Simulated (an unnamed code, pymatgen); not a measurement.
## An unknown phase: cell and symmetry from its lines

The list is the powder pattern of one crystalline phase, taken with neutrons of λ = 1.494 Å. Its formula is CuNi2S2. Its calculated density is 5.59 g/cm³.

Calculated pattern (pymatgen): kinematic powder neutron diffraction, constant wavelength, bound coherent scattering lengths of natural elements, Lorentz factor 1/(sin² θ cos θ), nuclear scattering alone, no thermal factor. Listed are lines of intensity 1 or more between 0° and 80°, the first 20.

```
2θ (°)   d (Å)      I
15.008  5.7199   32.6
25.332  3.4068    3.9
30.282  2.8600   24.6
33.319  2.6056   23.4
34.437  2.5235    3.9
37.755  2.3088  100.0
45.639  1.9261   11.3
46.132  1.9066    3.2
46.504  1.8922   30.4
49.497  1.7844   46.0
52.021  1.7034   12.8
56.404  1.5807    1.9
58.819  1.5212   51.7
59.133  1.5139   30.7
60.980  1.4722   16.6
62.985  1.4300   15.6
69.594  1.3090   11.7
69.971  1.3028    6.7
72.604  1.2617   25.9
73.801  1.2441    2.4
```

Find the lattice, the cell and the symmetry.

A cell with tetragonal axes accounts for every line: 1/d² = (h² + k²)/a² + l²/c². Least squares over the listed lines gives 1/a² = 0.078518 and 1/c² = 0.007641 Å⁻².

| 2θ (°) | 1/d² obs | hkl | 1/d² calc |
| --- | --- | --- | --- |
| 15.008 | 0.03056 | 002 | 0.03056 |
| 25.332 | 0.08616 | 101 | 0.08616 |
| 30.282 | 0.12226 | 004 | 0.12226 |
| 33.319 | 0.14729 | 103 | 0.14729 |
| 34.437 | 0.15703 | 110 | 0.15704 |
| 37.755 | 0.18760 | 112 | 0.18760 |
| 45.639 | 0.26955 | 105 | 0.26955 |
| 46.132 | 0.27509 | 006 | 0.27508 |
| 46.504 | 0.27929 | 114 | 0.27930 |
| 49.497 | 0.31407 | 200 | 0.31407 |
| 52.021 | 0.34464 | 202 | 0.34464 |
| 56.404 | 0.40023 | 211 | 0.40023 |
| 58.819 | 0.43212 | 116 | 0.43212 |
| 59.133 | 0.43633 | 204 | 0.43633 |
| 60.980 | 0.46136 | 213 | 0.46136 |
| 62.985 | 0.48904 | 008 | 0.48904 |
| 69.594 | 0.58362 | 215 | 0.58362 |
| 69.971 | 0.58915 | 206 | 0.58916 |
| 72.604 | 0.62815 | 220 | 0.62814 |
| 73.801 | 0.64607 | 118 | 0.64607 |

Cell: a = 3.5687 Å, c = 11.4398 Å; volume 145.7 Å³.

All indices obey h+k+l=2n, so the lattice is body-centred (I). The space group sets no further condition on zones or rows. Absences alone leave I4, I-4, I4/m, I422, I4mm, I-4m2, I-42m and I4/mmm; intensities must choose among them.

Z = ρV/(1.6605 M) = 5.59 × 145.7/(1.6605 × 245.06) = 2.00, so Z = 2.

Structure used (CuNi₂S₂, I4/mmm (no. 139)):

```
site  atom    x    y       z
  2a    Cu    0    0       0
  4d    Ni  1/2    0     1/4
  4e     S  1/2  1/2  0.1296
```

The structure is made up (other elements in a known structure type) and was relaxed with DFT (PBE) in that symmetry; it need not be stable.

What the underlying runs cost (CuNi2S2), all on 4 threads of Arm Neoverse V1, shared host:

| program | run | level | atoms | k-mesh | cutoff | wall time |
| --- | --- | --- | --- | --- | --- | --- |
| pymatgen | neutron powder pattern | – | – | – | – | 1.6 s |
| unnamed code | cell relaxation | PBE, spin-polarised | 5 | 11×11×11 | 420 eV | 1.9 min |

[Logs are printed without paths, hosts, clocks, repeated set-up lines and the standing remarks that a program may print on its own settings, such as how far it seeks lower states.]

[A formula made up here can match a known compound.]
